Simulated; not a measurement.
# LiZnI3 (model cell, started as cubic perovskite with Zn in the octahedra): phonon inputs changed

Aim: a phonon run on LiZnI3 (model cell, started as cubic perovskite with Zn in the octahedra) at the usual settings, then tests of other inputs against it.

Program: an electronic-structure code. Level of theory: DFT PBEsol, scalar-relativistic, plane waves, PAW; PAW set soft_1. Results are calculated unless marked as measured.

The structure was built from a prototype and need not be the compound's stable phase.

**1. Starting point**

It takes space group Pm-3m (No. 221, cubic). The conventional cell has a = 5.567 Å, b = 5.567 Å, c = 5.567 Å, α = 90.00°, β = 90.00°, γ = 90.00°. Nearest to Li lie 12 I at 3.94 Å. Nearest to Zn lie 6 I at 2.78 Å. Nearest to I lie 2 Zn at 2.78 Å. Farther neighbours and most contacts between anions are not listed.

**2. Zone-centre response**

The cell comes from relaxations at this level that are not shown. The zone centre comes first: it holds the modes that light can see, as far as symmetry allows. No field response is asked, since the mesh shows no gap.

The input, input.yaml:

```yaml
crystal:
  lattice:
    - [5.5671905569, 0.0, 0.0]
    - [0.0, 5.5671905569, 0.0]
    - [0.0, 0.0, 5.5671905569]
  atoms:
    - { symbol: Li, position: [0.0, 0.0, 0.0] }
    - { symbol: Zn, position: [0.5, 0.5, 0.5] }
    - { symbol: I, position: [0.5, 0.5, 0.0] }
    - { symbol: I, position: [0.5, 0.0, 0.5] }
    - { symbol: I, position: [0.0, 0.5, 0.5] }
kpoints:
  mp_grid: { grid: [6, 6, 6] }
hamiltonian:
  xc: pbesol
  pseudopotentials: { kind: paw, paw: { folder: soft_1 }, xc_functional: pbe }
scf:
  occupations: { method: methfessel_paxton, width: 0.2 }
output:
  eigenvalues: true
phonons:
  method: dfpt
```

Run with:

```bash
$ dft run input.yaml --threads 4 --pin off --max-ram 16384MiB --backend cpu --events-out ev --progress --plain --runs-dir out
```

Numbers of over 12 decimals in the logs are rounded to 6 here.

The program printed:

```text
zone centre: on kpoints.mp_grid the ground state, and the responses unless they are solved on pairs of k-points, stand on 64 of the mesh's 216 k-points, reduced under 8 symmetry operations, with k and −k counted as one. Each operation leaves every solved displacement unchanged or reverses it
Engine: dft, aarch64-unknown-linux-gnu
Pseudopotentials: kind: paw
Pseudopotential: Li, paw, valence charge 3, recommended cutoff 420 eV (normal), soft_1/Li.paw
Pseudopotential: Zn, paw, valence charge 12, recommended cutoff 420 eV (normal), soft_1/Zn.paw
Pseudopotential: I, paw, valence charge 17, recommended cutoff 420 eV (normal), soft_1/I.paw
Functional definition: PBEsol
  exchange = pbesol_x
  correlation = pbesol_c
Crystal: 5 atoms, lattice volume = 172.547 Å³
Basis set: ecut = 420 eV, 3407 PW (Γ), exchange–correlation on 80×80×80 points (8 copies of the dense FFT grid, shifted against one another)
Bands: 40, of which v1, the nominal top of the filled ones, is band 33 counted from 1 (32 counted from 0)
Symmetry: 48 space group operations
k-points: 64 of 216 (irreducible under 8 space group operations)
Non-local potential: Li, projectors of the file, l = 0: 3, l = 1: 2, l = 2: 1
Non-local potential: Zn, projectors of the file, l = 0: 2, l = 1: 2, l = 2: 3, l = 3: 1
Non-local potential: I, projectors of the file, l = 0: 2, l = 1: 2, l = 2: 2, l = 3: 1
PAW form: soft (Blöchl's): semilocal exchange-correlation on the pseudo side does not see the compensation charge
PAW frozen core: Zn, regenerated for the run's functional, and the local potential with it (the file was generated under x = pbe(κ = 0.804, μ = 0.219515), c = pbe(β = 0.066725))
PAW frozen core: I, regenerated for the run's functional, and the local potential with it (the file was generated under x = pbe(κ = 0.804, μ = 0.219515), c = pbe(β = 0.066725))
PAW one-centre angular grid: Li, 110 points (default); XC on 64 Gauss nodes
PAW one-centre angular grid: Zn, 590 points (default); XC on 64 Gauss nodes
PAW one-centre angular grid: I, 590 points (default); XC on 64 Gauss nodes
Initial density: superposition of atomic densities (chi_scale 0.1, normalization cell, long waves kept (reshape's long-wave potential 0.01 eV rms))
Initial wavefunctions: pseudopotential atomic-orbital guess
Functional: x = pbesol(κ = 0.804, μ = 0.123457), c = pbesol(β = 0.046)
SCF iter   1: F=—  HF=-25784.329910 eV  |F-HF|=—  |Δ(HF+E_count)|=         —  Δρ=5.37e-2  dr2=3.34e0  ethr=3.10e-3  ⟨swp⟩=8.0  Hψ=12042  notcnv=0
preconditioner: auto → LDOS  [metal: Δε(μ)=0.064 eV  Ē_g=10.763 eV  σ=0.200 eV  W_gap=0.26  n_scr=32 (ndim 8)  ℏωp=16.5 eV  f_vac=0.052  D(μ)=2.59/eV (n_scr^D=18)  β→1.0]
SCF iter   2: F=—  HF=-25785.750479 eV  |F-HF|=—  |Δ(HF+E_count)|=    1.42e0  S|Δr|=    0.00e0  Δρ=9.35e-2  dr2=7.87e0  ethr=3.10e-3  ⟨swp⟩=4.2  Hψ=5945  notcnv=0  defer=105  recentre
preconditioner: auto → none  [metal: Δε(μ)=0.005 eV  Ē_g=8.672 eV  σ=0.200 eV  W_gap=0.02  n_scr=32 (ndim 8)  ℏωp=16.5 eV  f_vac=0.178  D(μ)=0.82/eV (n_scr^D=0)  β→0.5]
SCF iter   3: F=—  HF=-25783.344879 eV  |F-HF|=—  |Δ(HF+E_count)|=    2.41e0  S|Δr|=    0.00e0  Δρ=1.40e-2  dr2=1.92e-1  ethr=3.10e-3  ⟨swp⟩=3.0  Hψ=5384  notcnv=0  defer=114
SCF iter   4: F=—  HF=-25783.309466 eV  |F-HF|=—  |Δ(HF+E_count)|=   3.54e-2  S|Δr|=    0.00e0  Δρ=1.68e-3  dr2=3.32e-3  ethr=2.91e-4  ⟨swp⟩=2.0  Hψ=4173  notcnv=0  defer=111
SCF iter   5: F=—  HF=-25783.316576 eV  |F-HF|=—  |Δ(HF+E_count)|=   7.11e-3  S|Δr|=    0.00e0  Δρ=1.65e-3  dr2=2.59e-3  ethr=5.03e-6  ⟨swp⟩=2.0  Hψ=5180  notcnv=0  defer=111
SCF iter   6: F=—  HF=-25783.317152 eV  |F-HF|=—  |Δ(HF+E_count)|=   5.76e-4  S|Δr|=    0.00e0  Δρ=5.26e-4  dr2=2.54e-4  ethr=3.92e-6  ⟨swp⟩=2.0  Hψ=3179  notcnv=0  defer=111
SCF iter   7: F=—  HF=-25783.317077 eV  |F-HF|=—  |Δ(HF+E_count)|=   7.50e-5  S|Δr|=    0.00e0  Δρ=2.21e-4  dr2=4.31e-5  ethr=3.85e-7  ⟨swp⟩=3.0  Hψ=4840  notcnv=0  defer=111
SCF iter   8: F=—  HF=-25783.317066 eV  |F-HF|=—  |Δ(HF+E_count)|=   1.04e-5  S|Δr|=    0.00e0  Δρ=5.48e-5  dr2=2.73e-6  ethr=6.53e-8  ⟨swp⟩=2.0  Hψ=2801  notcnv=0  defer=111
SCF iter   9: F=—  HF=-25783.317064 eV  |F-HF|=—  |Δ(HF+E_count)|=   2.73e-6  S|Δr|=    0.00e0  Δρ=4.03e-6  dr2=1.25e-8  ethr=4.14e-9  ⟨swp⟩=2.0  Hψ=3050  notcnv=0  defer=111
SCF iter  10: F=—  HF=-25783.317064 eV  |F-HF|=—  |Δ(HF+E_count)|=   4.53e-9  S|Δr|=    0.00e0  Δρ=9.92e-7  dr2=8.02e-10  ethr=1.89e-11  ⟨swp⟩=2.1  Hψ=3572  notcnv=0  defer=111
SCF iter  11: F=-25783.317064 eV  HF=-25783.317064 eV  |F-HF|=0.00e0  |Δ(HF+E_count)|=  2.18e-10  S|Δr|=    0.00e0  Δρ=5.30e-8  dr2=4.15e-12  ethr=1.00e-12  ⟨swp⟩=14.8  Hψ=17516  notcnv=0
SCF 1 converged in 11 iterations: F = -25783.317064 eV  dr2 = 4.15e-12
  greatest PAW one-centre occupation: 0.999 electrons in one spin orbital (limit 2), on the Li atom at site 0 (counted from 0), in its partial waves of l = 0
DFPT response loops at Γ: preconditioner auto → none (partly filled bands, converged f_vac=0.185); β = 0.50; Broyden in place of MSR1
SCF converged after 11 iterations
Stability not checked: this state was not tested for a lower state beside it, because cold or Methfessel-Paxton smearing, or corrected tetrahedra, fill the levels in a way that the test cannot read (fill_not_monotonic; see scf.lower_state_search)
Free energy (F): -25783.317064 eV
Harris-Foulkes:  -25783.317064 eV  (|F-HF|=0.00e0)
Internal energy: -25783.327397 eV  (E = F + TS)
E sigma→0 (E₀):  -25783.319647 eV
Entropy (-TS):   0.010334 eV (2.067 meV/atom)
Fermi energy:    4.597404 eV
Step filling:    the computed levels leave a gap of 0.0000 eV = 0.0 smearing widths at the electron count; against every level under it full and every level over it empty, smearing changes F+E_penalty+E_count by -0.616 meV and its σ→0 estimate by -3.199 meV
--- Per-component energies (eV) ---
  E_band       = -1288.198469
  E_kinetic    = 639.951848
  E_local      = -10081.337364  (includes V_loc(G=0)·N_el)
  E_nonlocal   = 1156.552772
  E_hartree    = 4407.557970
  E_xc         = -406.897135
  E_vxc        = -393.870855  (∫ρ·V_xc dr)
  E_paw        = -15995.067147  (= ΣΔE_a)
  E_vpaw       = -1424.603307  (= ΣTr[D̂ρ^β])
  E_aug_tail   = -0.007348  (compensation charges beyond the density's cutoff)
  E_ewald      = -5506.114756
  E_core_change = 2.033763  (= ΣΔE_core)
  E_smearing   = 0.010334  (= −TS)
  E_closure    = 0.000000  (closes the sum)
  Σ components = -25783.317064   (vs F -25783.317064, Δ=0.00e0)
--- Band table (eV; the first three rows and the last of 64) ---
  k-point 0: bands = [... 29 lower, 3.5454, 3.5574, 3.8946, 3.8946, 3.8946, 6.7995, 9.9800, 9.9800, ... 3 higher]
  k-point 1: bands = [... 29 lower, 3.4542, 3.4620, 3.8294, 3.8294, 4.5610, 7.1818, 9.7294, 10.2065, ... 3 higher]
  k-point 2: bands = [... 29 lower, 3.1740, 3.3073, 3.7950, 3.7950, 5.7894, 7.9540, 9.0257, 10.0031, ... 3 higher]
  k-point 63: bands = [... 29 lower, 4.2202, 4.6050, 4.6050, 4.6050, 6.8220, 8.5023, 8.5023, 8.5023, ... 3 higher]
--- Phonons (Γ-DFPT): 4 representative perturbations + reference, on 64 of 216 k-points (Σ response iterations 15) ---
  k mesh reduced under 8 symmetry operations, with k and −k counted as one. Each operation leaves every solved displacement unchanged or reverses it
  ASR residual: 6.118e-5 → 0.000e0 eV/Å²; symmetrization residual: 8.838e-6 eV/Å²
  ASR residual per site (eV/Å²): 4.18e-6 5.93e-5 6.12e-5 6.12e-5 6.12e-5
  Γ frequencies (cm⁻¹): -170.64 -170.64 -170.64 -27.15 -27.15 -27.15 -16.89 -16.89 -16.89 0.00 0.00 0.00 111.71 111.71 111.71
  non-analytic LO–TO correction: not included (Born effective charges unavailable; polar crystals: no LO–TO splitting at Γ)
```

The job ended after 64 s (4 threads of Arm Neoverse V1, shared host; peak memory 1.6 GiB; 4.1 min of CPU time).

This step gave:

* volume per atom: 34.51 Å³
* gap on the k-mesh: 0 eV
* sum-rule residual before enforcement: 6.12e-5 eV/Å²
* point group: m-3m
* highest optical mode at the zone centre (no LO-TO term): 111.7 cm⁻¹
* lowest optical zone-centre mode: -170.6 cm⁻¹

Patterns of degenerate modes are one choice out of their space. The modes at Γ (shares of kinetic energy by element, %) (negative means imaginary):

```
mode  frequency (cm⁻¹)  symmetry  Li %  Zn %  I %
   1            -170.6       T1u    97     0    3
   2            -170.6       T1u    97     0    3
   3            -170.6       T1u    97     0    3
   4             -27.1       T2u     0     0  100
   5             -27.1       T2u     0     0  100
   6             -27.1       T2u     0     0  100
   7             -16.9       T1u     2    65   33
   8             -16.9       T1u     2    65   33
   9             -16.9       T1u     2    65   33
  10               0.0  acoustic     2    14   84
  11               0.0  acoustic     2    14   84
  12               0.0  acoustic     2    14   84
  13             111.7       T1u     0    20   79
  14             111.7       T1u     0    20   79
  15             111.7       T1u     0    20   79
```

Displacements in mode 2 (-170.6 cm⁻¹), the largest set to 1:
```
Li1  0.00 -0.10  1.00
Zn2  0.00  0.00  0.01
I3   0.00  0.00  0.00
I4   0.00  0.00 -0.03
I5   0.00  0.00 -0.03
```

Displacements in mode 14 (111.7 cm⁻¹), the largest set to 1:
```
Li1  0.00 -0.29  0.20
Zn2  0.00 -0.76  0.54
I3   0.00 -0.30 -0.70
I4   0.00  1.00  0.21
I5   0.00 -0.30  0.21
```

Before it was imposed, the acoustic sum rule was missed by 6.1e-5 eV/Å². Small misses are needed for a sound result but don't prove that mesh and cutoff are converged. The lowest optical mode is imaginary, 170.6i cm⁻¹, so the energy falls along it.

**3. Response at finite wavevector**

Stability and thermal properties need the whole zone. Linear response on a 2×2×2 q mesh gives force constants as far as a supercell of that size would.

Edit input.yaml of step 2 so:

```diff
@@ -22 +22,8 @@
   method: dfpt
+  qmesh: [2, 2, 2]
+  temperatures: { t_max: 1000, t_step: 50 }
+  qpath:
+    path:
+      - [[0.0, 0.0, 0.0], [0.0, 0.5, 0.0], [0.5, 0.5, 0.0], [0.0, 0.0, 0.0], [0.5, 0.5, 0.5], [0.0, 0.5, 0.0]]
+      - [[0.5, 0.5, 0.5], [0.5, 0.5, 0.0]]
+    npoints: 10
```

The program printed:

```text
[...]
Crystal: 5 atoms, lattice volume = 172.547 Å³
Basis set: ecut = 420 eV, 3407 PW (Γ), exchange–correlation on 80×80×80 points (8 copies of the dense FFT grid, shifted against one another)
Bands: 40, of which v1, the nominal top of the filled ones, is band 33 counted from 1 (32 counted from 0)
Symmetry: 48 space group operations
k-points: 20 of 216
[...]
SCF iter   1: F=—  HF=-25784.330012 eV  |F-HF|=—  |Δ(HF+E_count)|=         —  Δρ=5.37e-2  dr2=3.34e0  ethr=3.10e-3  ⟨swp⟩=8.1  Hψ=3713  notcnv=0
[...]
SCF iter  11: F=-25783.317064 eV  HF=-25783.317064 eV  |F-HF|=0.00e0  |Δ(HF+E_count)|=  2.18e-10  S|Δr|=    0.00e0  Δρ=5.62e-8  dr2=4.27e-12  ethr=1.00e-12  ⟨swp⟩=14.7  Hψ=5354  notcnv=0
SCF 1 converged in 11 iterations: F = -25783.317064 eV  dr2 = 4.27e-12
[...]
iter 1 solved again at ethr=3.66e-7 eV; its pass at ethr=3.10e-3 eV (dr2=2.41e-4 eV) is discarded
SCF iter   1: F=—  HF=-25783.317067 eV  |F-HF|=—  |Δ(HF+E_count)|=         —  Δρ=2.11e-6  dr2=4.23e-9  ethr=3.66e-7  ⟨swp⟩=3.4  Hψ=5778  notcnv=0
eigensolver tolerance schedule: the retry pair's looser diagonalisation over-reported the residual by 57024.40 of it (diagonalisation noise at an unbounded share of the residual, at the tolerance the schedule requests for it); recorded, not acted on — ethr = c·dr2/N_el stays at c = 1.0e-1
[...]
SCF iter   2: F=—  HF=-25783.317064 eV  |F-HF|=—  |Δ(HF+E_count)|=   3.18e-6  S|Δr|=    0.00e0  Δρ=2.60e-6  dr2=6.18e-9  ethr=6.41e-12  ⟨swp⟩=4.0  Hψ=2320  notcnv=0
[...]
SCF iter   8: F=-25783.317064 eV  HF=-25783.317064 eV  |F-HF|=7.28e-12  |Δ(HF+E_count)|=  1.82e-11  S|Δr|=    0.00e0  Δρ=6.59e-8  dr2=3.99e-12  ethr=1.00e-12  ⟨swp⟩=5.0  Hψ=2389  notcnv=0
SCF 2 converged in 8 iterations: F = -25783.317064 eV  dr2 = 3.99e-12
phonons: the bands overlap, so this run is a metal and interpolates without the dipole-dipole term. If the crystal is really an insulator or semiconductor, its LO-TO splitting is missing
NSCF: frozen V_eff on 20 k-points
[...]
DFPT response loops at q = (0, 0, 0) (fractional): preconditioner auto → none (partly filled bands, converged f_vac=0.185); β = 0.50; Broyden in place of MSR1
[...]
SCF converged after 11 iterations
[...]
Free energy (F): -25783.317064 eV
[...]
Internal energy: -25783.327397 eV  (E = F + TS)
E sigma→0 (E₀):  -25783.319647 eV
Entropy (-TS):   0.010334 eV (2.067 meV/atom)
Fermi energy:    4.597404 eV
[...]
--- Band table (eV; the first three rows and the last of 20) ---
  k-point 0: bands = [... 29 lower, 3.5454, 3.5574, 3.8946, 3.8946, 3.8946, 6.7995, 9.9800, 9.9800, ... 3 higher]
  k-point 1: bands = [... 29 lower, 3.4542, 3.4620, 3.8294, 3.8294, 4.5610, 7.1818, 9.7294, 10.2065, ... 3 higher]
  k-point 2: bands = [... 29 lower, 3.1740, 3.3073, 3.7950, 3.7950, 5.7894, 7.9540, 9.0257, 10.0031, ... 3 higher]
  k-point 19: bands = [... 29 lower, 4.2202, 4.6050, 4.6050, 4.6050, 6.8220, 8.5023, 8.5023, 8.5023, ... 3 higher]
--- Phonons (Γ-DFPT): 4 representative perturbations + reference (Σ response iterations 15) ---
  ASR residual: 7.040e-5 → 0.000e0 eV/Å²; symmetrization residual: 8.932e-6 eV/Å²
  ASR residual per site (eV/Å²): 3.60e-6 7.04e-5 6.55e-5 6.55e-5 6.55e-5
[...]
--- Phonons (arbitrary-q DFPT): 4 irreducible q on the 2×2×2 mesh ---
  q = [0.0000, 0.0000, 0.0000] (star 1, of the zone-centre solve; hermiticity 4.55e-6, symmetrization 3.41e-11): -170.64 -170.64 -170.64 -27.15 -27.15 -27.15 -16.89 -16.89 -16.89 -0.00 0.00 0.00 111.71 111.71 111.71
  q = [0.0000, 0.0000, -0.5000] (star 3, 9 solved perturbations in 504 linear systems a pass and spin channel, the states on 64 of 216 k-point pairs; hermiticity 3.00e-6, symmetrization 2.62e-11): -161.87 -161.87 -106.10 -31.57 -30.41 -30.41 23.03 23.03 24.11 24.11 28.34 111.82 111.82 112.69 124.68
[...]
sum rule: each row above includes the acoustic sum rule's correction from the zone centre's row sums; it moved no ω² by more than (0.54 cm⁻¹)²
  mesh force constants: q→R imaginary residual 4.35e-18; ASR residual 7.040e-5 → 0.000e0 eV/Å²; symmetrization residual 6.217e-15 eV/Å²
  interpolated dispersion: 62 rows × 15 modes
  density of states and harmonic sums: on the 12×12×12 q-mesh, interpolated from the force constants of a 2×2×2 supercell (no non-analytic term)
  largest difference from the sums on the solved wave vectors: F 2.23e-1 eV, S 3.11e-4 and C_V 8.78e-5 eV/K
  zero-point energy: 0.040588 eV/cell   skipped modes (ω ≤ 0): 555, of them read as no rigid motion or as one in doubt: 552 (6.354e0 modes/cell left out, lowest -170.64 cm⁻¹)   left out of the sums: 4.24e-1 of the cell's modes: C_V's classical limit lies that fraction below 3 k_B per atom; for a crystal, a wire or a layer, F and S can be off by more, and a phonons.interpolated_qmesh denser along its periods is the remedy for the sampling
```

Wall time 5.2 min (4 threads); peak memory 1.5 GiB; 20 min of CPU time.

This step gave:

```
sum-rule residual before enforcement                    : 7.04e-5 eV/Å²
lowest frequency on the path                            : -170.6 cm⁻¹
highest frequency on the path or at a solved wavevector : 144.3 cm⁻¹
lowest mode on the q mesh (acoustic modes at Γ apart)   : -170.6 cm⁻¹
```

Frequencies (cm⁻¹) solved at each irreducible wavevector; negative means imaginary. Frequencies by wavevector, by row:

```
q in reciprocal lattice units  star  mode 1  mode 2  mode 3  mode 4  mode 13  mode 14  mode 15
                        0 0 0     1  -170.6  -170.6  -170.6   -27.1    111.7    111.7    111.7
                     0 0 -0.5     3  -161.9  -161.9  -106.1   -31.6    111.8    112.7    124.7
                  0 -0.5 -0.5     3  -149.2  -149.2  -149.2   -65.5    129.4    133.8    133.8
               -0.5 -0.5 -0.5     1  -169.3  -169.3  -169.3   -65.6    136.2    136.2    143.8
```

Symmetry leaves 4 wavevectors to solve. The lowest mode among them, the acoustic zeros apart, lies at Γ and is imaginary, 170.6i cm⁻¹, so the energy falls along it.

(Continued in part 2 of 2.)

[Logs are printed without paths, hosts, clocks, repeated set-up lines and the standing remarks that a program may print on its own settings, such as how far it seeks lower states.]

[Hosts, paths, dates, database ids (printed as entryN), source tags and the programs' standing remarks are cut or masked in the printed files.]
